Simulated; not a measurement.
## Simulated STM of Ag(310)

Aim: Tersoff-Hamann images and vacuum spectra of Ag(310).

Main program and level: unnamed code; plane-wave DFT, PBE-D3(BJ), built-in PAW, in the first sound run; inputs show where later runs differ.

### 1. Set-up

The cell holds 14 atoms: 14 Ag. Cell: a = 4.090 Å, b = 6.467 Å, c = 25.407 Å, α = 90.0°, β = 90.0°, γ = 90.0°. Vacuum lies along c.

### 2. Relaxing the slab

The structure is relaxed first, because levels and dipoles at a surface follow the positions of the outer atoms.

input.yaml

```yaml
crystal:
  lattice:
    - [4.09, 0.0, 0.0]
    - [0.0, 6.46685782, 0.0]
    - [0.0, 0.0, 25.4069151596]
  atoms:
    - { symbol: Ag, position: [0.5, 0.9, 0.3345545867] }
    - { symbol: Ag, position: [0.0, 0.2, 0.3600077272] }
    - { symbol: Ag, position: [0.5, 0.5, 0.3854608677] }
    - { symbol: Ag, position: [0.0, 0.8, 0.4109140082] }
    - { symbol: Ag, position: [0.5, 0.1, 0.4363671487] }
    - { symbol: Ag, position: [0.0, 0.4, 0.4618202892] }
    - { symbol: Ag, position: [0.5, 0.7, 0.4872734297] }
    - { symbol: Ag, position: [0.0, 0.0, 0.5127265703] }
    - { symbol: Ag, position: [0.5, 0.3, 0.5381797108] }
    - { symbol: Ag, position: [0.0, 0.6, 0.5636328513] }
    - { symbol: Ag, position: [0.5, 0.9, 0.5890859918] }
    - { symbol: Ag, position: [0.0, 0.2, 0.6145391323] }
    - { symbol: Ag, position: [0.5, 0.5, 0.6399922728] }
    - { symbol: Ag, position: [0.0, 0.8, 0.6654454133] }
kpoints:
  mp_grid: { grid: [7, 5, 1] }
hamiltonian:
  xc: pbe
  dispersion: d3bj
scf:
  occupations: { method: fermi_dirac, width: 0.1 }
  convergence: { dr2_threshold: 1.0e-08 }
efield:
  axis: 3
  dipole_correction: true
  ramp_position: 0.97
  ramp_width: 0.06
relax:
  f_tol: 0.015
  max_steps: 90
  constraints: [{ sites: [0, 1, 2, 3] }]
output:
  write_potential: true
  write_density: true
  volumetric_format: npy
```

Started as:

```sh
> dft run input.yaml --threads 4 --pin off --max-ram 12288MiB --backend cpu --events-out ev --progress --plain --runs-dir out
```

Numbers of over 12 decimals in the logs are rounded to 6 here.

What it wrote:

```text
Engine: dft, aarch64-unknown-linux-gnu
Pseudopotentials: kind: paw
Pseudopotential: Ag, paw, valence charge 19, recommended cutoff 420 eV (normal), Ag.paw
Functional definition: PBE
  parameter kappa = 0.804
  parameter beta = 0.066725
  exchange = pbe_x(kappa = kappa, mu = beta*pi^2/3)
  correlation = pbe_c(beta = beta)
Crystal: 14 atoms, lattice volume = 671.999 Å³
Basis set: ecut = 420 eV, 13113 PW (Γ), exchange–correlation on 60×90×360 points (8 copies of the dense FFT grid, shifted against one another)
Bands: 160, of which v1, the nominal top of the filled ones, is band 133 counted from 1 (132 counted from 0)
Symmetry: 2 space group operations
k-points: 12 of 35 (time reversal used)
Non-local potential: Ag, projectors of the file, l = 0: 3, l = 1: 2, l = 2: 2, l = 3: 1
PAW form: soft (Blöchl's): semilocal exchange-correlation on the pseudo side does not see the compensation charge
PAW one-centre angular grid: Ag, 590 points (default); XC on 64 Gauss nodes
Initial density: superposition of atomic densities (neutral atoms: chi_scale 0, normalization atom), corrected by the library's trained network
Initial wavefunctions: pseudopotential atomic-orbital guess
Functional: x = pbe(κ = 0.804, μ = 0.219515), c = pbe(β = 0.066725)
SCF iter   1: F=—  HF=-106270.738560 eV  |F-HF|=—  |Δ(HF+E_count)|=         —  Δρ=9.42e-4  dr2=3.81e-2  ethr=1.77e-3  p=0.000 e·Å  D=1.00e-13 V/Å  ΔV_dip=-0.00 eV  dr2_dipole=3.26e-8  V_vac-E_F(+/−)=4.04/4.04 eV  ⟨swp⟩=6.3  Hψ=7464  notcnv=0  defer=122
efield: sawtooth ramp at fractional position 0.9700 (set: `efield.ramp_position`, or a place that a band, a saddle search or an elastic batch's reference lends), width 0.0600; the density the first Hamiltonian is built on has a dipole p = 0.000 e·Å; the dipole correction subtracts the counter field D = 1.00e-13 V/Å, which shifts the + side's vacuum level by -0.00 eV against the − side's; the planar-averaged density in the ramp window peaks in size at 2.5e-6 e/Å³
preconditioner: auto → LDOS  [metal: Δε(μ)=0.065 eV  Ē_g=8.850 eV  σ=0.100 eV  W_gap=0.16  n_scr=148 (ndim 8)  ℏωp=17.8 eV  f_vac=0.591  D(μ)=4.51/eV (n_scr^D=18)  β→1.0]
SCF iter   2: F=—  HF=-106270.752373 eV  |F-HF|=—  |Δ(HF+E_count)|=   1.38e-2  Δρ=7.45e-4  dr2=4.62e-3  ethr=1.43e-5  p=-0.000 e·Å  D=-4.64e-7 V/Å  ΔV_dip=0.00 eV  dr2_dipole=9.49e-10  V_vac-E_F(+/−)=4.16/4.16 eV  ⟨swp⟩=2.2  Hψ=3901  notcnv=0  defer=169
SCF iter   3: F=—  HF=-106270.751732 eV  |F-HF|=—  |Δ(HF+E_count)|=   6.42e-4  Δρ=5.25e-4  dr2=1.93e-3  ethr=1.74e-6  p=-0.000 e·Å  D=-3.13e-6 V/Å  ΔV_dip=0.00 eV  dr2_dipole=1.15e-8  V_vac-E_F(+/−)=4.16/4.16 eV  ⟨swp⟩=2.0  Hψ=3401  notcnv=0  defer=169
SCF iter   4: F=—  HF=-106270.751285 eV  |F-HF|=—  |Δ(HF+E_count)|=   4.47e-4  Δρ=1.03e-4  dr2=1.61e-4  ethr=7.25e-7  p=-0.000 e·Å  D=-1.51e-6 V/Å  ΔV_dip=0.00 eV  dr2_dipole=1.12e-9  V_vac-E_F(+/−)=4.16/4.16 eV  ⟨swp⟩=2.0  Hψ=2660  notcnv=0  defer=169
SCF iter   5: F=—  HF=-106270.751237 eV  |F-HF|=—  |Δ(HF+E_count)|=   4.79e-5  Δρ=4.09e-5  dr2=1.18e-5  ethr=6.03e-8  p=0.000 e·Å  D=3.62e-8 V/Å  ΔV_dip=-0.00 eV  dr2_dipole=1.96e-11  V_vac-E_F(+/−)=4.17/4.17 eV  ⟨swp⟩=2.0  Hψ=2673  notcnv=0  defer=169
SCF iter   6: F=—  HF=-106270.751414 eV  |F-HF|=—  |Δ(HF+E_count)|=   1.76e-4  Δρ=7.88e-6  dr2=5.58e-7  ethr=4.42e-9  p=-0.000 e·Å  D=-2.37e-7 V/Å  ΔV_dip=0.00 eV  dr2_dipole=9.14e-12  V_vac-E_F(+/−)=4.17/4.17 eV  ⟨swp⟩=2.1  Hψ=3411  notcnv=0  defer=169
SCF iter   7: F=—  HF=-106270.751414 eV  |F-HF|=—  |Δ(HF+E_count)|=   2.37e-7  Δρ=2.91e-6  dr2=6.72e-8  ethr=2.10e-10  p=0.000 e·Å  D=1.35e-7 V/Å  ΔV_dip=-0.00 eV  dr2_dipole=5.26e-13  V_vac-E_F(+/−)=4.17/4.17 eV  ⟨swp⟩=2.0  Hψ=2683  notcnv=0  defer=169
SCF iter   8: F=-106270.751414 eV  HF=-106270.751414 eV  |F-HF|=7.77e-9  |Δ(HF+E_count)|=   5.43e-8  Δρ=1.02e-6  dr2=6.77e-9  ethr=3.76e-12  p=-0.000 e·Å  D=-7.04e-8 V/Å  ΔV_dip=0.00 eV  dr2_dipole=7.79e-14  V_vac-E_F(+/−)=4.17/4.17 eV  ⟨swp⟩=9.0  Hψ=11629  notcnv=0
SCF 1 converged in 8 iterations: F = -106270.751414 eV  dr2 = 6.77e-9
  greatest PAW one-centre occupation: 1.000 electrons in one spin orbital (limit 2), on the Ag atom at site 7 (counted from 0), in its partial waves of l = 0
relax step   1: F+E_penalty+E_count = -106270.75141387 eV  Δ(F+E_penalty+E_count) = +0.000e0 eV  max|allowed force component| = 3.311e-1 eV/Å  Δτ_max = 0.0000 Å  (8 SCF iters, accepted)
Initial density: handed on by an earlier stage of this run
Initial wavefunctions: those handed on with the density
iter 1 solved again at ethr=6.88e-6 eV; its pass at ethr=3.10e-3 eV (dr2=1.83e-2 eV) is discarded
SCF iter   1: F=—  HF=-106270.787100 eV  |F-HF|=—  |Δ(HF+E_count)|=         —  Δρ=1.48e-3  dr2=1.51e-2  ethr=6.88e-6  p=-0.000 e·Å  D=-8.69e-8 V/Å  ΔV_dip=0.00 eV  dr2_dipole=2.68e-5  V_vac-E_F(+/−)=4.17/4.17 eV  ⟨swp⟩=2.1  Hψ=6238  notcnv=0  defer=184
efield: sawtooth ramp at fractional position 0.9700 (set: `efield.ramp_position`, or a place that a band, a saddle search or an elastic batch's reference lends), width 0.0600; the density the first Hamiltonian is built on has a dipole p = -0.000 e·Å; the dipole correction subtracts the counter field D = -8.69e-8 V/Å, which shifts the + side's vacuum level by +0.00 eV against the − side's; the planar-averaged density in the ramp window peaks in size at 3.6e-7 e/Å³
preconditioner: auto → LDOS  [metal: Δε(μ)=0.063 eV  Ē_g=8.896 eV  σ=0.100 eV  W_gap=0.16  n_scr=148 (ndim 8)  ℏωp=17.8 eV  f_vac=0.593  D(μ)=4.74/eV (n_scr^D=18)  β→1.0]
SCF iter   2: F=—  HF=-106270.787542 eV  |F-HF|=—  |Δ(HF+E_count)|=   4.42e-4  Δρ=1.58e-3  dr2=1.70e-2  ethr=5.69e-6  p=-0.007 e·Å  D=-1.95e-3 V/Å  ΔV_dip=0.05 eV  dr2_dipole=1.14e-4  V_vac-E_F(+/−)=4.21/4.16 eV  ⟨swp⟩=2.1  Hψ=3276  notcnv=0  defer=184
SCF iter   3: F=—  HF=-106270.782733 eV  |F-HF|=—  |Δ(HF+E_count)|=   4.81e-3  Δρ=2.80e-4  dr2=5.23e-4  ethr=5.69e-6  p=-0.004 e·Å  D=-1.13e-3 V/Å  ΔV_dip=0.03 eV  dr2_dipole=2.17e-5  V_vac-E_F(+/−)=4.19/4.16 eV  ⟨swp⟩=2.0  Hψ=3245  notcnv=0  defer=184
SCF iter   4: F=—  HF=-106270.782641 eV  |F-HF|=—  |Δ(HF+E_count)|=   9.24e-5  Δρ=1.19e-4  dr2=8.01e-5  ethr=1.96e-7  p=-0.005 e·Å  D=-1.34e-3 V/Å  ΔV_dip=0.03 eV  dr2_dipole=3.25e-6  V_vac-E_F(+/−)=4.20/4.16 eV  ⟨swp⟩=2.0  Hψ=3193  notcnv=0  defer=184
SCF iter   5: F=—  HF=-106270.782706 eV  |F-HF|=—  |Δ(HF+E_count)|=   6.53e-5  Δρ=2.45e-5  dr2=5.32e-6  ethr=3.01e-8  p=-0.005 e·Å  D=-1.39e-3 V/Å  ΔV_dip=0.04 eV  dr2_dipole=7.09e-7  V_vac-E_F(+/−)=4.20/4.16 eV  ⟨swp⟩=2.1  Hψ=3205  notcnv=0  defer=184
[...]
SCF iter   4: F=—  HF=-106270.783844 eV  |F-HF|=—  |Δ(HF+E_count)|=   2.21e-4  Δρ=4.27e-5  dr2=1.14e-5  ethr=5.50e-9  p=-0.006 e·Å  D=-1.63e-3 V/Å  ΔV_dip=0.04 eV  dr2_dipole=7.38e-8  V_vac-E_F(+/−)=4.20/4.16 eV  ⟨swp⟩=3.0  Hψ=3783  notcnv=0  defer=181
SCF iter   5: F=—  HF=-106270.783841 eV  |F-HF|=—  |Δ(HF+E_count)|=   2.69e-6  Δρ=4.52e-6  dr2=3.45e-7  ethr=4.29e-9  p=-0.006 e·Å  D=-1.62e-3 V/Å  ΔV_dip=0.04 eV  dr2_dipole=2.80e-8  V_vac-E_F(+/−)=4.20/4.16 eV  ⟨swp⟩=2.0  Hψ=3218  notcnv=0  defer=181
SCF iter   6: F=—  HF=-106270.783841 eV  |F-HF|=—  |Δ(HF+E_count)|=   6.48e-8  Δρ=1.52e-6  dr2=1.56e-8  ethr=1.30e-10  p=-0.006 e·Å  D=-1.62e-3 V/Å  ΔV_dip=0.04 eV  dr2_dipole=6.95e-11  V_vac-E_F(+/−)=4.20/4.16 eV  ⟨swp⟩=2.0  Hψ=2686  notcnv=0  defer=181
SCF iter   7: F=-106270.783841 eV  HF=-106270.783841 eV  |F-HF|=4.79e-9  |Δ(HF+E_count)|=   1.95e-8  Δρ=4.93e-7  dr2=1.67e-9  ethr=3.76e-12  p=-0.006 e·Å  D=-1.62e-3 V/Å  ΔV_dip=0.04 eV  dr2_dipole=1.33e-10  V_vac-E_F(+/−)=4.20/4.16 eV  ⟨swp⟩=8.0  Hψ=11132  notcnv=0
SCF 3 converged in 7 iterations: F = -106270.783841 eV  dr2 = 1.67e-9
relax step   3: F+E_penalty+E_count = -106270.78384126 eV  Δ(F+E_penalty+E_count) = -1.028e-3 eV  max|allowed force component| = 1.739e-2 eV/Å  Δτ_max = 0.0191 Å  (7 SCF iters, accepted)
SCF iter   1: F=—  HF=-106270.783791 eV  |F-HF|=—  |Δ(HF+E_count)|=         —  Δρ=9.21e-5  dr2=5.44e-5  ethr=2.25e-7  p=-0.006 e·Å  D=-1.62e-3 V/Å  ΔV_dip=0.04 eV  dr2_dipole=1.11e-7  V_vac-E_F(+/−)=4.20/4.16 eV  ⟨swp⟩=3.2  Hψ=3769  notcnv=0  defer=181
efield: sawtooth ramp at fractional position 0.9700 (set: `efield.ramp_position`, or a place that a band, a saddle search or an elastic batch's reference lends), width 0.0600; the density the first Hamiltonian is built on has a dipole p = -0.006 e·Å; the dipole correction subtracts the counter field D = -1.62e-3 V/Å, which shifts the + side's vacuum level by +0.04 eV against the − side's; the planar-averaged density in the ramp window peaks in size at 3.5e-7 e/Å³
preconditioner: auto → LDOS  [metal: Δε(μ)=0.066 eV  Ē_g=8.907 eV  σ=0.100 eV  W_gap=0.16  n_scr=148 (ndim 8)  ℏωp=17.8 eV  f_vac=0.593  D(μ)=4.77/eV (n_scr^D=18)  β→1.0]
SCF iter   2: F=—  HF=-106270.783829 eV  |F-HF|=—  |Δ(HF+E_count)|=   3.76e-5  Δρ=7.13e-5  dr2=5.21e-5  ethr=2.05e-8  p=-0.006 e·Å  D=-1.59e-3 V/Å  ΔV_dip=0.04 eV  dr2_dipole=5.63e-6  V_vac-E_F(+/−)=4.20/4.16 eV  ⟨swp⟩=3.0  Hψ=4247  notcnv=0  defer=181
SCF iter   3: F=—  HF=-106270.783797 eV  |F-HF|=—  |Δ(HF+E_count)|=   3.23e-5  Δρ=1.41e-5  dr2=1.60e-6  ethr=1.96e-8  p=-0.006 e·Å  D=-1.63e-3 V/Å  ΔV_dip=0.04 eV  dr2_dipole=1.89e-7  V_vac-E_F(+/−)=4.20/4.16 eV  ⟨swp⟩=2.0  Hψ=2739  notcnv=0  defer=181
SCF iter   4: F=—  HF=-106270.783935 eV  |F-HF|=—  |Δ(HF+E_count)|=   1.39e-4  Δρ=1.56e-5  dr2=1.42e-6  ethr=6.02e-10  p=-0.006 e·Å  D=-1.62e-3 V/Å  ΔV_dip=0.04 eV  dr2_dipole=1.33e-8  V_vac-E_F(+/−)=4.20/4.16 eV  ⟨swp⟩=2.6  Hψ=3612  notcnv=0  defer=181
SCF iter   5: F=—  HF=-106270.783935 eV  |F-HF|=—  |Δ(HF+E_count)|=   3.19e-7  Δρ=1.24e-6  dr2=2.43e-8  ethr=5.35e-10  p=-0.006 e·Å  D=-1.63e-3 V/Å  ΔV_dip=0.04 eV  dr2_dipole=5.28e-9  V_vac-E_F(+/−)=4.20/4.16 eV  ⟨swp⟩=2.0  Hψ=3242  notcnv=0  defer=181
SCF iter   6: F=-106270.783935 eV  HF=-106270.783935 eV  |F-HF|=1.21e-9  |Δ(HF+E_count)|=   7.99e-9  Δρ=3.39e-7  dr2=8.46e-10  ethr=3.76e-12  p=-0.006 e·Å  D=-1.63e-3 V/Å  ΔV_dip=0.04 eV  dr2_dipole=1.05e-10  V_vac-E_F(+/−)=4.20/4.16 eV  ⟨swp⟩=8.2  Hψ=11212  notcnv=0
SCF 4 converged in 6 iterations: F = -106270.783935 eV  dr2 = 8.46e-10
relax step   4: F+E_penalty+E_count = -106270.78393519 eV  Δ(F+E_penalty+E_count) = -9.393e-5 eV  max|allowed force component| = 2.099e-3 eV/Å  Δτ_max = 0.0048 Å  (6 SCF iters, accepted)
NSCF: frozen V_eff on 12 k-points
the band table was solved once a step of the walk had ended and its energy, with any forces and stress, was formed, with the checks that follow a solve (9376 applications of the Hamiltonian). They found nothing against the state; the energy, forces and stress were not computed again (output.eigenvalues in the input reference)
SCF converged after 6 iterations
Free energy (F): -106270.783935 eV
Harris-Foulkes:  -106270.783935 eV  (|F-HF|=1.21e-9)
Internal energy: -106270.631670 eV  (E = F + TS)
E sigma→0 (E₀):  -106270.707802 eV
Entropy (-TS):   -0.152266 eV (-10.876 meV/atom)
Fermi energy:    3.492513 eV
Dipole field:    D = -0.001635 V/Å  (p = -0.006073 e·Å, saw-weighted, corrected)
Work function:   Φ+ = 4.2025 eV   Φ− = 4.1610 eV
Levels:          The Fermi level and band energies are counted from a zero that moves with the ramp; work functions are not
--- Per-component energies (eV) ---
  E_band       = -6929.630697
  E_kinetic    = 7382.792665
  E_local      = -456665.530217  (includes V_loc(G=0)·N_el)
  E_nonlocal   = 1123.582837
  E_hartree    = 225140.228227
  E_xc         = -2583.164104
  E_vxc        = -3281.317899  (∫ρ·V_xc dr)
  E_paw        = -54632.878790  (= ΣΔE_a)
  E_vpaw       = -5769.617137  (= ΣTr[D̂ρ^β])
  E_aug_tail   = 0.004525  (compensation charges beyond the density's cutoff)
  E_efield     = 0.000005  (sawtooth field / dipole correction)
  E_vefield    = -0.002110  (∫n·V_field dr)
  E_ewald      = 173970.411479
  E_disp       = -6.078296  (pairwise vdW)
  E_smearing   = -0.152266  (= −TS)
  E_closure    = -0.000000  (closes the sum)
  Σ components = -106270.783935   (vs F -106270.783935, Δ=0.00e0)
--- Forces (eV/Å), atoms counted from 1 ---
  atom   1  Ag     0.00000000     0.03292024     0.31762656
  atom   2  Ag     0.00000000     0.03676728     0.03156955
  atom   3  Ag    -0.00000000     0.04814887    -0.10074288
  atom   4  Ag    -0.00000000    -0.11718602    -0.24924622
  atom   5  Ag    -0.00000000     0.00015950     0.00012379
  atom   6  Ag    -0.00000000     0.00043667    -0.00077360
  atom   7  Ag    -0.00000000    -0.00001115     0.00012259
  atom   8  Ag     0.00000000    -0.00033365     0.00053604
  atom   9  Ag     0.00000000    -0.00014241     0.00090914
  atom  10  Ag     0.00000000     0.00034409     0.00071170
  atom  11  Ag     0.00000000    -0.00018242    -0.00067874
  atom  12  Ag     0.00000000     0.00143287    -0.00031855
  atom  13  Ag     0.00000000    -0.00025195    -0.00069638
  atom  14  Ag    -0.00000000    -0.00209931     0.00085738
  max |Σ_I F_I| component: 2.61e-6 eV/Å
--- Band table (eV; the first three rows and the last of 12) ---
  k-point 0: bands = [... 129 lower, 1.7634, 1.7657, 2.4064, 2.9987, 3.0529, 4.2958, 4.7459, 4.9556, ... 23 higher]
  k-point 1: bands = [... 129 lower, 0.9065, 1.6477, 2.6061, 3.3144, 3.4502, 4.5125, 4.7410, 5.3303, ... 23 higher]
  k-point 2: bands = [... 129 lower, 0.7913, 1.3047, 2.0415, 3.1989, 4.1271, 4.9937, 5.2407, 5.6716, ... 23 higher]
  k-point 11: bands = [... 129 lower, 1.8995, 2.1235, 2.6422, 2.7210, 3.0473, 3.5703, 3.7681, 4.4446, ... 23 higher]
--- Relaxed structure (4 steps of the walk, 4 accepted, 0 SCFs on fresh bases) ---
  F+E_penalty+E_count = -106270.78393519 eV   max|allowed force component| = 2.099e-3 eV/Å
  atoms:
    - { symbol: Ag, position: [0.500000, 0.900000, 0.334555] }
    - { symbol: Ag, position: [0.0, 0.200000, 0.3600077272] }
    - { symbol: Ag, position: [0.500000, 0.500000, 0.3854608677] }
    - { symbol: Ag, position: [0.0, 0.800000, 0.4109140082] }
    - { symbol: Ag, position: [0.500000, 0.100990, 0.435718] }
    - { symbol: Ag, position: [-1.5746955765635132e-19, 0.401089, 0.461592] }
    - { symbol: Ag, position: [0.500000, 0.702397, 0.487875] }
    - { symbol: Ag, position: [2.454211931807818e-19, -0.00151185, 0.513082] }
    - { symbol: Ag, position: [0.500000, 0.296074, 0.537633] }
    - { symbol: Ag, position: [-5.161245381086799e-19, 0.595844, 0.562884] }
    - { symbol: Ag, position: [0.500000, 0.905468, 0.591226] }
    - { symbol: Ag, position: [1.145691860966341e-18, 0.199307, 0.616200] }
    - { symbol: Ag, position: [0.500000, 0.494432, 0.638513] }
    - { symbol: Ag, position: [-2.614780351875264e-18, 0.791196, 0.661654] }
```

It took 4.8 min on 4 threads of Arm Neoverse N1, shared host; peak memory 2.5 GiB.

The steps of the relaxation:

```csv
step,energy less that of the first step (eV),largest force component (eV/Å)
1,0.0000,0.3311
2,-0.0314,0.0600
3,-0.0324,0.0174
4,-0.0325,0.0021
```

The run keeps the 2 symmetry operations that it works with, so distortions that break them were not tested.

The atoms that moved most (Å):

```csv
atom,dx,dy,dz,length
Ag14,0.000,-0.057,-0.096,0.112
Ag11,0.000,0.035,0.054,0.065
Ag13,0.000,-0.036,-0.038,0.052
Ag12,0.000,-0.004,0.042,0.042
Ag10,0.000,-0.027,-0.019,0.033
Ag9,0.000,-0.025,-0.014,0.029
Ag7,0.000,0.016,0.015,0.022
Ag5,0.000,0.006,-0.016,0.018
```

Numbers from this step:

```yaml
energy_at_zero_smearing: -106270.7078 eV
work_function_upper_face: 4.203 eV
work_function_lower_face: 4.161 eV
dipole_along_the_normal: -0.006073 e·Å
step_between_the_vacuum_levels: 0.04155 eV
```

The relaxation took 4 steps and lowered the energy by 0.033 eV; the largest force on the free atoms ends at 0.0021 eV/Å.

The work function of the upper face is 4.20 eV.

(Part 1 of 3 ends here.)

[Logs are printed without paths, hosts, clocks, repeated set-up lines and the standing remarks that a program may print on its own settings, such as how far it seeks lower states.]

[Hosts, paths, dates, database ids (printed as entryN), source tags and the programs' standing remarks are cut or masked in the printed files.]
